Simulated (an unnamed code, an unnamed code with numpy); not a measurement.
```xyz
4
Lattice="3.910 0.000 0.000 0.000 3.910 0.000 0.000 0.000 5.524" Properties=species:S:1:pos:R:3 pbc="T T T" subject="Zn2SeS ([001] superlattice of 1 + 1 monolayers, cell built by hand): band edges, effective masses and transport" method="DFT r2SCAN, scalar-relativistic, plane waves, PAW; PAW set soft_1" program="unnamed code and the unnamed code with numpy post-processing" settings_of_one_run="cutoff 500 eV, 6×6×4 k-mesh, fixed occupations, PAW set soft 1" cost="6 runs, 3 min in all on 4 threads of Intel Xeon at 2.50GHz (Skylake/Cascade Lake), shared host (the runs of this entry)" notes="The structure was built from a prototype and need not be the compound’s stable phase. At 300 K and 1e18 cm⁻³ the holes give a Lorenz number of 2.18e-8 V²/K², against 1.86e-8 for one parabolic band: non-parabolic or further bands raise it, and so does an edge that the interpolation resolves poorly, so the value is rough. Semilocal functionals usually give gaps that are too small, and light masses that are too light along with them. Spin–orbit coupling is left out, which can shift and split bands of the heavier elements. The cell was built by hand with ideal stacking and relaxed free-standing, without a substrate." gap="2.161 eV, direct" valence_band_maximum="Γ" conduction_band_minimum="Γ" electron_masses_m="0.159, 0.161, 0.161" hole_masses_along_100_from_the_top_branch_down_m="3.67, 0.137, 0.644" hole_masses_along_001_from_the_top_branch_down_m="0.665, 0.665, 0.17" seebeck_coefficient_at_300_k_p_type_1e19_cm_minus3_x_y_z="368, 368, 353 µV/K"
Zn    1.955    0.000    4.072
Se    1.955    1.955    0.000
Zn    0.000    1.955    1.452
S     0.000    0.000    2.762
```

```xyz
2
Lattice="0.000 2.104 2.104 2.104 0.000 2.104 2.104 2.104 0.000" Properties=species:S:1:pos:R:3 pbc="T T T" subject="Carriers in MgO" method="DFT r2SCAN, scalar-relativistic, plane waves, PAW; PAW set soft_1" program="unnamed code and the unnamed code with numpy post-processing" settings_of_one_run="cutoff 600 eV, 8×8×8 k-mesh, fixed occupations, PAW set soft 1" cost="5 runs, 16 s in all on 4 threads of Intel Xeon at 2.50GHz (Skylake/Cascade Lake), shared host (the runs of this entry)" notes="Semilocal functionals usually give gaps that are too small, and light masses that are too light along with them. Without spin–orbit coupling the valence top is threefold; the coupling would split off one band and change the heavy-hole masses." gap="5.677 eV, direct" valence_band_maximum="Γ" conduction_band_minimum="Γ" electron_masses_m="0.365, 0.365, 0.365" hole_masses_along_100_from_the_top_branch_down_m="2.08, 2.08, 0.419" hole_masses_along_111_from_the_top_branch_down_m="3.53, 3.53, 0.36" seebeck_coefficient_at_300_k_p_type_1e19_cm_minus3_x_y_z="510, 510, 510 µV/K"
Mg    0.000    0.000    0.000
O     2.104    2.104    2.104
```

```xyz
2
Lattice="0.000 2.836 2.836 2.836 0.000 2.836 2.836 2.836 0.000" Properties=species:S:1:pos:R:3 pbc="T T T" subject="Carriers in Ge (3C polytype, cell built by hand)" method="DFT r2SCAN, scalar-relativistic, plane waves, PAW; PAW set soft_1" program="unnamed code and the unnamed code with numpy post-processing" settings_of_one_run="cutoff 500 eV, 10×10×10 k-mesh, fixed occupations, PAW set soft 1" cost="7 runs, 40 s in all on 4 threads of Intel Xeon at 2.50GHz (Skylake/Cascade Lake), shared host (the runs of this entry)" notes="The valence top is 3-fold degenerate, so holes have several branches whose masses depend on direction. Spin–orbit coupling, left out here, would split a branch off, which lowers the hole density of states and the p-type Seebeck coefficient. At 300 K and 1e18 cm⁻³ the holes give a Lorenz number of 2.38e-8 V²/K², against 1.86e-8 for one parabolic band: non-parabolic or further bands raise it, and so does an edge that the interpolation resolves poorly, so the value is rough. Semilocal functionals usually give gaps that are too small, and light masses that are too light along with them. Spin–orbit coupling is left out, which can shift and split bands of the heavier elements. The cell was built by hand with ideal stacking and relaxed free-standing, without a substrate." gap="0.365 eV, direct" valence_band_maximum="Γ" conduction_band_minimum="Γ" electron_masses_m="0.0174, 0.0174, 0.0174" hole_masses_along_100_from_the_top_branch_down_m="0.212, 0.212, 0.0172" hole_masses_along_111_from_the_top_branch_down_m="0.498, 0.498, 0.0158" seebeck_coefficient_at_300_k_p_type_1e19_cm_minus3_x_y_z="280, 280, 280 µV/K"
Ge    4.255    4.255    4.255
Ge    2.836    2.836    2.836
```

[Launcher and loader lines and one remark on files are left out of these logs.]

[Logs are printed without paths, hosts, clocks, repeated set-up lines and the standing remarks that a program may print on its own settings, such as how far it seeks lower states.]

[Hosts, paths, dates, database ids (printed as entryN), source tags and the programs' standing remarks are cut or masked in the printed files.]
